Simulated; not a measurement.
Entries from a set of simulations; values are calculated unless marked as measured.

```xyz
7
Lattice="2.776 0.000 0.000 -1.388 2.404 0.000 0.000 0.000 25.675" Properties=species:S:1:pos:R:3 subject="Mo2N(OH)2 MXene monolayer in a perpendicular field" method="plane-wave DFT, PBEsol-D3(BJ), built-in PAW (set soft_1); PAW set soft_1 (and 4 further levels or steps)" program="unnamed code" settings_of_one_run="cutoff 420 eV, 18×18×1 k-mesh, smearing width 0.02585 eV, 1 layers, stack Mo2N(OH)2 MXene monolayer, PAW set soft 1" cost="13 runs, 4.8 min in all on 4 threads of Arm Neoverse V2, shared host (the runs of this entry)" notes="The program’s warnings: vacuum below Fermi and xc potential rough in thin density. There is no gap over 0.03 eV, with or without the field. The main runs have no spin polarisation; a magnetic state could lie lower and would change these results. The field series itself is without spin-orbit coupling. The MXene’s terminations sit over the metal atoms of its far layer; the site over carbon or nitrogen, which some compounds prefer, was not run." gap_without_field="none" work_function_upper_face="2.52 eV" equivalent_conductor_thickness_atoms_held="13.2 Å" equivalent_conductor_thickness_atoms_relaxed="13.6 Å"
H     0.000    1.603    9.000
O     0.000    1.603    9.983
Mo    1.388    0.801   11.398
N     0.000    0.000   12.837
Mo    0.000    1.603   14.276
O     1.388    0.801   15.691
H     1.388    0.801   16.675
```

[Logs are printed without paths, hosts, clocks, repeated set-up lines and the standing remarks that a program may print on its own settings, such as how far it seeks lower states.]

[Hosts, paths, dates, database ids (printed as entryN), source tags and the programs' standing remarks are cut or masked in the printed files.]

[Maps of the electrostatic potential energy from the program leave out the sawtooth potential of an applied field or a dipole correction, so their vacuum need not be flat; planar profiles and work functions include it.]
